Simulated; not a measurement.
# B on Pt(100): change of the work function, part 3 of 4

Wanted: Δφ(θ) for B/Pt(100), starting from the hollow site.

Plane-wave DFT, PBE, built-in PAW.

So far, work function, upper face (eV): step 2 (the clean slab) 5.66; step 3 (37 atoms, coverage 0.111 ML, cell 3x3) 5.72.

**4. Adsorbate added, k-mesh 6×6×1, coverage 0.25 ML**

System of this step: BPt16 (B/Pt(100)). The cell holds 17 atoms: 16 Pt and 1 B. Cell: a = 5.544 Å, b = 5.544 Å, c = 25.076 Å, α = 90.0°, β = 90.0°, γ = 90.0°. Vacuum lies along c.

Another coverage, to see how the dipoles act on each other as their distance changes.

The input, input.yaml:

```yaml
crystal:
  lattice:
    - [5.5437171646, 0.0, 0.0]
    - [0.0, 5.5437171646, 0.0]
    - [0.0, 0.0, 25.0756640547]
  atoms:
    - { symbol: Pt, position: [0.25, 0.25, 0.3589137253] }
    - { symbol: Pt, position: [0.0, 0.0, 0.4370771588] }
    - { symbol: Pt, position: [0.25, 0.25, 0.5170374842] }
    - { symbol: Pt, position: [0.0, 0.0, 0.5957367211] }
    - { symbol: Pt, position: [0.25, 0.75, 0.3589137253] }
    - { symbol: Pt, position: [0.0, 0.5, 0.4370771588] }
    - { symbol: Pt, position: [0.25, 0.75, 0.5170374842] }
    - { symbol: Pt, position: [0.0, 0.5, 0.5957367211] }
    - { symbol: Pt, position: [0.75, 0.25, 0.3589137253] }
    - { symbol: Pt, position: [0.5, 0.0, 0.4370771588] }
    - { symbol: Pt, position: [0.75, 0.25, 0.5170374842] }
    - { symbol: Pt, position: [0.5, 0.0, 0.5957367211] }
    - { symbol: Pt, position: [0.75, 0.75, 0.3589137253] }
    - { symbol: Pt, position: [0.5, 0.5, 0.4370771588] }
    - { symbol: Pt, position: [0.75, 0.75, 0.5170374842] }
    - { symbol: Pt, position: [0.5, 0.5, 0.5957367211] }
    - { symbol: B, position: [0.25, 0.25, 0.6410862747] }
kpoints:
  mp_grid: { grid: [6, 6, 1] }
hamiltonian:
  xc: pbe
scf:
  occupations: { method: fermi_dirac, width: 0.1 }
  convergence: { dr2_threshold: 1.0e-08 }
efield:
  axis: 3
  dipole_correction: true
  ramp_position: 0.97
  ramp_width: 0.06
relax:
  f_tol: 0.02
  max_steps: 60
  constraints: [{ sites: [0, 1, 4, 5, 8, 9, 12, 13] }]
output:
  dos: { projected: true, e_range: [-8, 4] }
  write_potential: true
  write_density: true
  volumetric_format: npy
  elf: true
```

Started as:

```bash
dft run input.yaml --threads 4 --pin off --max-ram 16384MiB --backend cpu --events-out ev --progress --plain --runs-dir out
```

Numbers of over 12 decimals in the logs are rounded to 6 here.

What it wrote:

```text
[...]
Crystal: 17 atoms, lattice volume = 770.645 Å³
Basis set: ecut = 420 eV, 15071 PW (Γ), exchange–correlation on 80×80×360 points (8 copies of the dense FFT grid, shifted against one another)
Bands: 175, of which v1, the nominal top of the filled ones, is band 146 counted from 1 (145 counted from 0)
Symmetry: 8 space group operations
[...]
k-points: 10 of 36
[...]
SCF iter   1: F=—  HF=-200518.321412 eV  |F-HF|=—  |Δ(HF+E_count)|=         —  Δρ=7.30e-3  dr2=2.97e0  ethr=1.77e-3  p=-0.019 e·Å  D=-4.46e-3 V/Å  ΔV_dip=0.11 eV  dr2_dipole=1.69e-1  V_vac-E_F(+/−)=5.30/5.19 eV  ⟨swp⟩=7.8  Hψ=7406  notcnv=0  defer=72
[...]
SCF iter  12: F=-200518.201317 eV  HF=-200518.201317 eV  |F-HF|=2.11e-8  |Δ(HF+E_count)|=   9.16e-8  Δρ=5.58e-7  dr2=5.95e-9  ethr=3.44e-12  p=0.011 e·Å  D=2.69e-3 V/Å  ΔV_dip=-0.07 eV  dr2_dipole=1.72e-11  V_vac-E_F(+/−)=5.59/5.66 eV  ⟨swp⟩=17.4  Hψ=13240  notcnv=0
SCF 1 converged in 12 iterations: F = -200518.201317 eV  dr2 = 5.95e-9
[...]
relax step   1: F+E_penalty+E_count = -200518.20131732 eV  Δ(F+E_penalty+E_count) = +0.000e0 eV  max|allowed force component| = 3.184e0 eV/Å  Δτ_max = 0.0000 Å  (12 SCF iters, accepted)
[...]
SCF iter  12: F=-200518.967615 eV  HF=-200518.967615 eV  |F-HF|=2.71e-8  |Δ(HF+E_count)|=   2.51e-8  Δρ=5.93e-7  dr2=7.52e-9  ethr=1.00e-12  p=-0.002 e·Å  D=-5.08e-4 V/Å  ΔV_dip=0.01 eV  dr2_dipole=2.22e-11  V_vac-E_F(+/−)=5.67/5.66 eV  ⟨swp⟩=15.9  Hψ=12639  notcnv=0
SCF 2 converged in 12 iterations: F = -200518.967615 eV  dr2 = 7.52e-9
[...]
relax step   2: F+E_penalty+E_count = -200518.96761517 eV  Δ(F+E_penalty+E_count) = -7.663e-1 eV  max|allowed force component| = 1.722e0 eV/Å  Δτ_max = 0.1965 Å  (12 SCF iters, accepted)
SCF iter   1: F=—  HF=-200519.230059 eV  |F-HF|=—  |Δ(HF+E_count)|=         —  Δρ=4.05e-3  dr2=1.87e-1  ethr=2.68e-3  p=-0.002 e·Å  D=-5.08e-4 V/Å  ΔV_dip=0.01 eV  dr2_dipole=1.63e-2  V_vac-E_F(+/−)=5.69/5.67 eV  ⟨swp⟩=3.9  Hψ=3620  notcnv=0  defer=95
[...]
SCF iter  11: F=-200519.202720 eV  HF=-200519.202720 eV  |F-HF|=2.43e-8  |Δ(HF+E_count)|=   1.20e-7  Δρ=5.35e-7  dr2=6.56e-9  ethr=3.44e-12  p=-0.010 e·Å  D=-2.46e-3 V/Å  ΔV_dip=0.06 eV  dr2_dipole=2.50e-12  V_vac-E_F(+/−)=5.73/5.66 eV  ⟨swp⟩=16.3  Hψ=12932  notcnv=0
SCF 3 converged in 11 iterations: F = -200519.202720 eV  dr2 = 6.56e-9
relax step   3: F+E_penalty+E_count = -200519.20271984 eV  Δ(F+E_penalty+E_count) = -2.351e-1 eV  max|allowed force component| = 4.253e-1 eV/Å  Δτ_max = 0.1949 Å  (11 SCF iters, accepted)
[...]
relax step   4: F+E_penalty+E_count = -200519.24622498 eV  Δ(F+E_penalty+E_count) = -4.351e-2 eV  max|allowed force component| = 1.703e-1 eV/Å  Δτ_max = 0.0984 Å  (11 SCF iters, accepted)
[...]
relax step   5: F+E_penalty+E_count = -200519.25370279 eV  Δ(F+E_penalty+E_count) = -7.478e-3 eV  max|allowed force component| = 3.583e-2 eV/Å  Δτ_max = 0.0798 Å  (11 SCF iters, accepted)
SCF iter   1: F=—  HF=-200519.255304 eV  |F-HF|=—  |Δ(HF+E_count)|=         —  Δρ=5.19e-4  dr2=3.77e-3  ethr=2.95e-6  p=-0.017 e·Å  D=-3.93e-3 V/Å  ΔV_dip=0.10 eV  dr2_dipole=6.13e-4  V_vac-E_F(+/−)=5.76/5.67 eV  ⟨swp⟩=3.0  Hψ=3774  notcnv=0  defer=118
[...]
SCF iter   9: F=-200519.254270 eV  HF=-200519.254270 eV  |F-HF|=1.23e-8  |Δ(HF+E_count)|=   4.06e-8  Δρ=3.08e-7  dr2=1.22e-9  ethr=3.44e-12  p=-0.017 e·Å  D=-4.00e-3 V/Å  ΔV_dip=0.10 eV  dr2_dipole=1.32e-11  V_vac-E_F(+/−)=5.77/5.66 eV  ⟨swp⟩=12.5  Hψ=12121  notcnv=0
SCF 6 converged in 9 iterations: F = -200519.254270 eV  dr2 = 1.22e-9
relax step   6: F+E_penalty+E_count = -200519.25426963 eV  Δ(F+E_penalty+E_count) = -5.668e-4 eV  max|allowed force component| = 3.704e-3 eV/Å  Δτ_max = 0.0093 Å  (9 SCF iters, accepted)
[...]
SCF converged after 9 iterations
Free energy (F): -200519.254270 eV
[...]
Internal energy: -200518.436617 eV  (E = F + TS)
E sigma→0 (E₀):  -200518.845443 eV
Entropy (-TS):   -0.817653 eV (-48.097 meV/atom)
Fermi energy:    3.498343 eV
Dipole field:    D = -0.004000 V/Å  (p = -0.017034 e·Å, saw-weighted, corrected)
Work function:   Φ+ = 5.7651 eV   Φ− = 5.6648 eV
[...]
--- Forces (eV/Å), atoms counted from 1 ---
  atom   1  Pt     0.00000000     0.00000000    -0.18163556
  atom   2  Pt    -0.01113636    -0.01113636     0.07557113
  atom   3  Pt     0.00000000     0.00000000    -0.00333384
  atom   4  Pt     0.00349673     0.00349673    -0.00094072
  atom   5  Pt    -0.00000000     0.00000000    -0.04618163
  atom   6  Pt    -0.01113636     0.01113636     0.07557113
  atom   7  Pt    -0.00000000     0.00000000    -0.00083667
  atom   8  Pt     0.00349673    -0.00349673    -0.00094072
  atom   9  Pt     0.00000000     0.00000000    -0.04618163
  atom  10  Pt     0.01113636    -0.01113636     0.07557113
  atom  11  Pt     0.00000000     0.00000000    -0.00083667
  atom  12  Pt    -0.00349673     0.00349673    -0.00094072
  atom  13  Pt    -0.00000000     0.00000000    -0.01470320
  atom  14  Pt     0.01113636     0.01113636     0.07557113
  atom  15  Pt    -0.00000000     0.00000000    -0.00370401
  atom  16  Pt    -0.00349673    -0.00349673    -0.00094072
  atom  17  B     -0.00000000     0.00000000    -0.00113955
  max |Σ_I F_I| component: 3.12e-5 eV/Å
--- Band table (eV; the first three rows and the last of 10) ---
  k-point 0: bands = [... 142 lower, 3.6618, 3.6618, 3.8690, 4.0650, 4.1682, 4.3392, 4.4950, 4.4950, ... 25 higher]
  k-point 1: bands = [... 142 lower, 3.4750, 3.6514, 3.6716, 3.7336, 3.7899, 3.9226, 3.9637, 4.1897, ... 25 higher]
  k-point 2: bands = [... 142 lower, 3.3977, 3.4179, 3.4266, 3.5155, 3.5693, 3.7312, 3.7476, 3.9364, ... 25 higher]
  k-point 9: bands = [... 142 lower, 2.5953, 2.5953, 3.3946, 3.3946, 3.5002, 3.5244, 3.5262, 3.5262, ... 25 higher]
--- Relaxed structure (6 steps of the walk, 6 accepted, 0 SCFs on fresh bases) ---
  F+E_penalty+E_count = -200519.25426963 eV   max|allowed force component| = 3.704e-3 eV/Å
  atoms:
    - { symbol: Pt, position: [0.25, 0.25, 0.358914] }
    - { symbol: Pt, position: [0.0, 0.0, 0.437077] }
    - { symbol: Pt, position: [0.25, 0.25, 0.516749] }
    - { symbol: Pt, position: [-0.00625359, -0.00625359, 0.600752] }
    - { symbol: Pt, position: [0.25, 0.75, 0.358914] }
    - { symbol: Pt, position: [0.0, 0.5, 0.437077] }
    - { symbol: Pt, position: [0.25, 0.75, 0.517434] }
    - { symbol: Pt, position: [-0.00625359, 0.506254, 0.600752] }
    - { symbol: Pt, position: [0.75, 0.25, 0.358914] }
    - { symbol: Pt, position: [0.5, 0.0, 0.437077] }
    - { symbol: Pt, position: [0.75, 0.25, 0.517434] }
    - { symbol: Pt, position: [0.506254, -0.00625359, 0.600752] }
    - { symbol: Pt, position: [0.75, 0.75, 0.358914] }
    - { symbol: Pt, position: [0.5, 0.5, 0.437077] }
    - { symbol: Pt, position: [0.75, 0.75, 0.518532] }
    - { symbol: Pt, position: [0.506254, 0.506254, 0.600752] }
    - { symbol: B, position: [0.25, 0.25, 0.618340] }
```

Wall time 5 min (4 threads of Arm Neoverse V1, shared host); peak memory 3.3 GiB.

The steps of the relaxation:

```tsv
step	energy less that of the first step (eV)	largest force component (eV/Å)
1	0.0000	3.1843
2	-0.7663	1.7222
3	-1.0014	0.4253
4	-1.0449	0.1703
5	-1.0524	0.0358
6	-1.0530	0.0037
```

Forces are held to the 8 operations that the run works with; a distortion that breaks them can't arise in this run.

The atoms that moved most (Å):

```tsv
atom	dx	dy	dz	length
B17	0.000	0.000	-0.570	0.570
Pt16	0.035	0.035	0.126	0.135
Pt12	0.035	-0.035	0.126	0.135
Pt8	-0.035	0.035	0.126	0.135
Pt4	-0.035	-0.035	0.126	0.135
Pt15	0.000	0.000	0.037	0.037
Pt7	0.000	0.000	0.010	0.010
Pt11	0.000	0.000	0.010	0.010
```

The relaxed structure:

```xyz
17
Lattice="5.5437 0.0000 0.0000 0.0000 5.5437 0.0000 0.0000 0.0000 25.0757" Properties=species:S:1:pos:R:3
Pt    1.3859    1.3859    9.0000
Pt    0.0000    0.0000   10.9600
Pt    1.3859    1.3859   12.9578
Pt   -0.0347   -0.0347   15.0643
Pt    1.3859    4.1578    9.0000
Pt    0.0000    2.7719   10.9600
Pt    1.3859    4.1578   12.9750
Pt   -0.0347    2.8065   15.0643
Pt    4.1578    1.3859    9.0000
Pt    2.7719    0.0000   10.9600
Pt    4.1578    1.3859   12.9750
Pt    2.8065   -0.0347   15.0643
Pt    4.1578    4.1578    9.0000
Pt    2.7719    2.7719   10.9600
Pt    4.1578    4.1578   13.0025
Pt    2.8065    2.8065   15.0643
B     1.3859    1.3859   15.5053
```

Numbers from this step:

```
energy at zero smearing        : -200518.8454 eV
work function, upper face      : 5.765 eV
work function, lower face      : 5.665 eV
dipole along the normal        : -0.01703 e·Å
step between the vacuum levels : 0.1003 eV
```

The density of states has structure finer than the step of the table below, so its rows give means over 0.5 eV, whole bins alone (the curve runs from -8 to 1.98 eV). Peaks (eV: height): -4.51: 59.4, -3.46: 38.0, -3.10: 41.1, -2.92: 49.8, -2.11: 42.3, -2.02: 46.5, -0.84: 39.8.

The density of states by energy, zero at the Fermi level; means over each step:

```tsv
energy (eV)	density of states (states/eV a cell)
-7.5	1.62
-7.0	5.41
-6.5	8.69
-6.0	18.7
-5.5	21.3
-5.0	15.9
-4.5	26.0
-4.0	21.3
-3.5	26.3
-3.0	29.0
-2.5	20.6
-2.0	29.6
-1.5	26.2
-1.0	29.4
-0.5	27.1
0.0	24.1
0.5	9.52
1.0	5.99
1.5	4.75
```

Projected DOS per atom over height of the atomic layer and energy from the Fermi level. Layers: Pt4 Pt4 Pt4 BPt4 from below.

Ten even steps from '_' (0.04 states/eV) to '@' (2.35 states/eV), each cell a mean:
```
__..__..
______..
........
--::--..
##%%**--
%%****++
@@++****
%%==****
%%++++**
@@--++++
**====**
%%@@##++
++++##==
==++++==
++++##**
--====--
==%%++--
--##++::
..----..
__......
________
________
```
Columns: height of the atomic layer (Å) from 9 to 15.2 (not evenly spaced); rows upwards: energy from the Fermi level (eV) from -7.96 to 1.95.

ELF in the ca plane at fractional y = 0.250, with atoms of Pt and B within 0.2 Å of it. It is the smooth field of the valence electrons, not physical close to the nuclei.

Values, 8 rows by 16 columns, each cell a mean:
```
0.18 0.35 0.29 0.23 0.24 0.32 0.28 0.23 0.24 0.12 0.02 0.00 0.00 0.00 0.00 0.00
0.24 0.60 0.53 0.18 0.22 0.60 0.51 0.19 0.14 0.06 0.01 0.00 0.00 0.00 0.00 0.00
0.22 0.54 0.48 0.19 0.22 0.54 0.45 0.20 0.17 0.07 0.01 0.00 0.00 0.00 0.00 0.00
0.17 0.31 0.25 0.25 0.25 0.28 0.25 0.23 0.27 0.15 0.02 0.00 0.00 0.00 0.00 0.00
0.18 0.35 0.29 0.23 0.24 0.33 0.27 0.30 0.54 0.33 0.04 0.00 0.00 0.00 0.00 0.00
0.24 0.60 0.53 0.18 0.22 0.60 0.50 0.33 0.26 0.41 0.06 0.00 0.00 0.00 0.00 0.00
0.23 0.54 0.48 0.19 0.22 0.54 0.44 0.35 0.42 0.41 0.06 0.00 0.00 0.00 0.00 0.00
0.17 0.31 0.25 0.25 0.25 0.28 0.24 0.26 0.45 0.27 0.04 0.00 0.00 0.00 0.00 0.00
```
Columns run along c (16.0 Å, from fractional 0.29 to 0.93 of the cell), rows up along a (5.5 Å). Atoms in or near the plane, at fractional coordinates: Pt at (0.36, 0.25), Pt at (0.52, 0.25), Pt at (0.36, 0.75), Pt at (0.52, 0.75), B at (0.62, 0.25).

Valence density in the ca plane at fractional y = 0.250, with atoms of Pt and B within 0.2 Å of it. It is the smooth field of the valence electrons, not physical close to the nuclei.

Ten steps, logarithmic in the rise over the least value, from '0' (0 e/Å³) to '9' (11 e/Å³), each cell a mean:
```
00123432222222333322222210000000000000000000
01246764222223567532222110000000000000000000
01479985321224799852211100000000000000000000
01479996321125899863111100000000000000000000
01478985321224799852211100000000000000000000
01246764222223567532222110000000000000000000
00123332222222333322222210000000000000000000
00123322223222233222233221000000000000000000
01235543222223455432233321000000000000000000
01368875322224688742234431000000000000000000
01479986321125899853333332000000000000000000
01479986321125899853333332000000000000000000
01368874322224688742234431000000000000000000
01235543222222455422233321000000000000000000
00123322223222233222233221000000000000000000
```
Columns run along c (16.0 Å, from fractional 0.29 to 0.93 of the cell), rows up along a (5.5 Å). Atoms in or near the plane, at fractional coordinates: Pt at (0.36, 0.25), Pt at (0.52, 0.25), Pt at (0.36, 0.75), Pt at (0.52, 0.75), B at (0.62, 0.25).

Electrostatic potential energy in the ca plane at fractional y = 0.250, with atoms of Pt and B within 0.2 Å of it. With pseudopotentials it is smooth inside the atoms' cores, unlike the true potential.

Ten even steps from '0' (-69 eV) to '9' (9 eV), each cell a mean:
```
99998889999999988899999999999999999999999999
99974358999998644689999999999999999999999999
99840016999997300269999999999999999999999999
99720005899997200159999999999999999999999999
99840016999997300269999999999999999999999999
99974458999998644689999999999999999999999999
99998889999999988899999999999999999999999999
99999999999999999999999999999999999999999999
99987678999999866799998899999999999999999999
99852137999998411479975579999999999999999999
99730005899997200168852158999999999999999999
99730005899997200168862158999999999999999999
99852137999998421479986589999999999999999999
99987678999999866899998899999999999999999999
99999999999999999999999999999999999999999999
```
Columns run along c (16.0 Å, from fractional 0.29 to 0.93 of the cell; values clipped at the 3rd and 97th percentile), rows up along a (5.5 Å). Atoms in or near the plane, at fractional coordinates: Pt at (0.36, 0.25), Pt at (0.52, 0.25), Pt at (0.36, 0.75), Pt at (0.52, 0.75), B at (0.62, 0.25).

The relaxation took 6 steps and lowered the energy by 1.1 eV; the largest force on the free atoms ends at 0.0037 eV/Å.

By hand: a sheet of dipoles makes a step −p/(ε₀A) in the electron's potential. With e/ε₀ = 180.95 V·Å, p = -0.01703 e·Å and A = 30.73 Å², that is −180.95 × (-0.01703) / 30.73 = +0.100 eV, and the two vacuum levels of the run differ by +0.100 eV.

The covered face has 5.77 eV, +0.11 eV against the clean one; the bare back face has moved by +0.01 eV, a measure of how thin the slab is.

**5. Adsorbate added, k-mesh 6×6×1, coverage 0.5 ML**

System of this step: BPt8 (B/Pt(100)). The cell holds 18 atoms: 16 Pt and 2 B. Its edges and angles: a = 5.544 Å, b = 5.544 Å, c = 25.076 Å, α = 90.0°, β = 90.0°, γ = 90.0°. Vacuum lies along c.

Another coverage, to see how the dipoles act on each other as their distance changes.

Changes to input.yaml since step 4:

```diff
@@ -23,2 +23,3 @@
     - { symbol: B, position: [0.25, 0.25, 0.6410862747] }
+    - { symbol: B, position: [0.75, 0.75, 0.6410862747] }
 kpoints:
```

What it wrote:

```text
[...]
Crystal: 18 atoms, lattice volume = 770.645 Å³
Basis set: ecut = 420 eV, 15071 PW (Γ), exchange–correlation on 80×80×360 points (8 copies of the dense FFT grid, shifted against one another)
Bands: 177, of which v1, the nominal top of the filled ones, is band 147 counted from 1 (146 counted from 0)
Symmetry: 16 space group operations
[...]
- { symbol: Pt, position: [0.25, 0.75, 0.516768] }
    - { symbol: Pt, position: [0, 0.5, 0.602799] }
[...]
- { symbol: Pt, position: [0.75, 0.75, 0.358914] }
    - { symbol: Pt, position: [0.5, 0.5, 0.437077] }
    - { symbol: Pt, position: [0.75, 0.75, 0.518961] }
    - { symbol: Pt, position: [0.5, 0.5, 0.602799] }
    - { symbol: B, position: [0.25, 0.25, 0.631220] }
    - { symbol: B, position: [0.75, 0.75, 0.631220] }
[key lines of the parts left out:]
SCF converged after 8 iterations
Free energy (F): -200675.898338 eV
Fermi energy:    3.774511 eV
Dipole field:    D = 0.008946 V/Å  (p = 0.038101 e·Å, saw-weighted, corrected)
Work function:   Φ+ = 5.4428 eV   Φ− = 5.6671 eV
```

It took 4.1 min on 4 threads; peak memory 3.4 GiB; 16 min of CPU time.

The steps of the relaxation:

```tsv
step	energy less that of the first step (eV)	largest force component (eV/Å)
1	0.0000	3.0649
2	-1.5432	0.8584
3	-1.6636	0.2103
4	-1.6760	0.0237
5	-1.6762	0.0046
```

Forces are held to the 16 operations that the run works with; a distortion that breaks them can't arise in this run.

The atoms that moved most (Å):

```tsv
atom	dx	dy	dz	length
B18	0.000	0.000	-0.247	0.247
B17	0.000	0.000	-0.247	0.247
Pt4	0.000	0.000	0.177	0.177
Pt8	0.000	0.000	0.177	0.177
Pt16	0.000	0.000	0.177	0.177
Pt12	0.000	0.000	0.177	0.177
Pt3	0.000	0.000	0.048	0.048
Pt15	0.000	0.000	0.048	0.048
```

Final coordinates:

```
Pt B
1.0
     5.54372    0.00000    0.00000
     0.00000    5.54372    0.00000
     0.00000    0.00000   25.07566
Pt B
16 2
Direct
  0.25000 0.25000 0.35891
  0.00000 0.00000 0.43708
  0.25000 0.25000 0.51896
  0.00000 0.00000 0.60280
  0.25000 0.75000 0.35891
  0.00000 0.50000 0.43708
  0.25000 0.75000 0.51677
  0.00000 0.50000 0.60280
  0.75000 0.25000 0.35891
  0.50000 0.00000 0.43708
  0.75000 0.25000 0.51677
  0.50000 0.00000 0.60280
  0.75000 0.75000 0.35891
  0.50000 0.50000 0.43708
  0.75000 0.75000 0.51896
  0.50000 0.50000 0.60280
  0.25000 0.25000 0.63122
  0.75000 0.75000 0.63122
```

(Part 3 of 4 ends here.)

[Logs are printed without paths, hosts, clocks, repeated set-up lines and the standing remarks that a program may print on its own settings, such as how far it seeks lower states.]

[Hosts, paths, dates, database ids (printed as entryN), source tags and the programs' standing remarks are cut or masked in the printed files.]

[Maps of the electrostatic potential energy from the program leave out the sawtooth potential of an applied field or a dipole correction, so their vacuum need not be flat; planar profiles and work functions include it.]

[The density of states shown here was stored with 400 of the rows of the run's finer table, so its peaks can read low, often by over a quarter, or be missed, and its means over a window can be off by a tenth or more.]
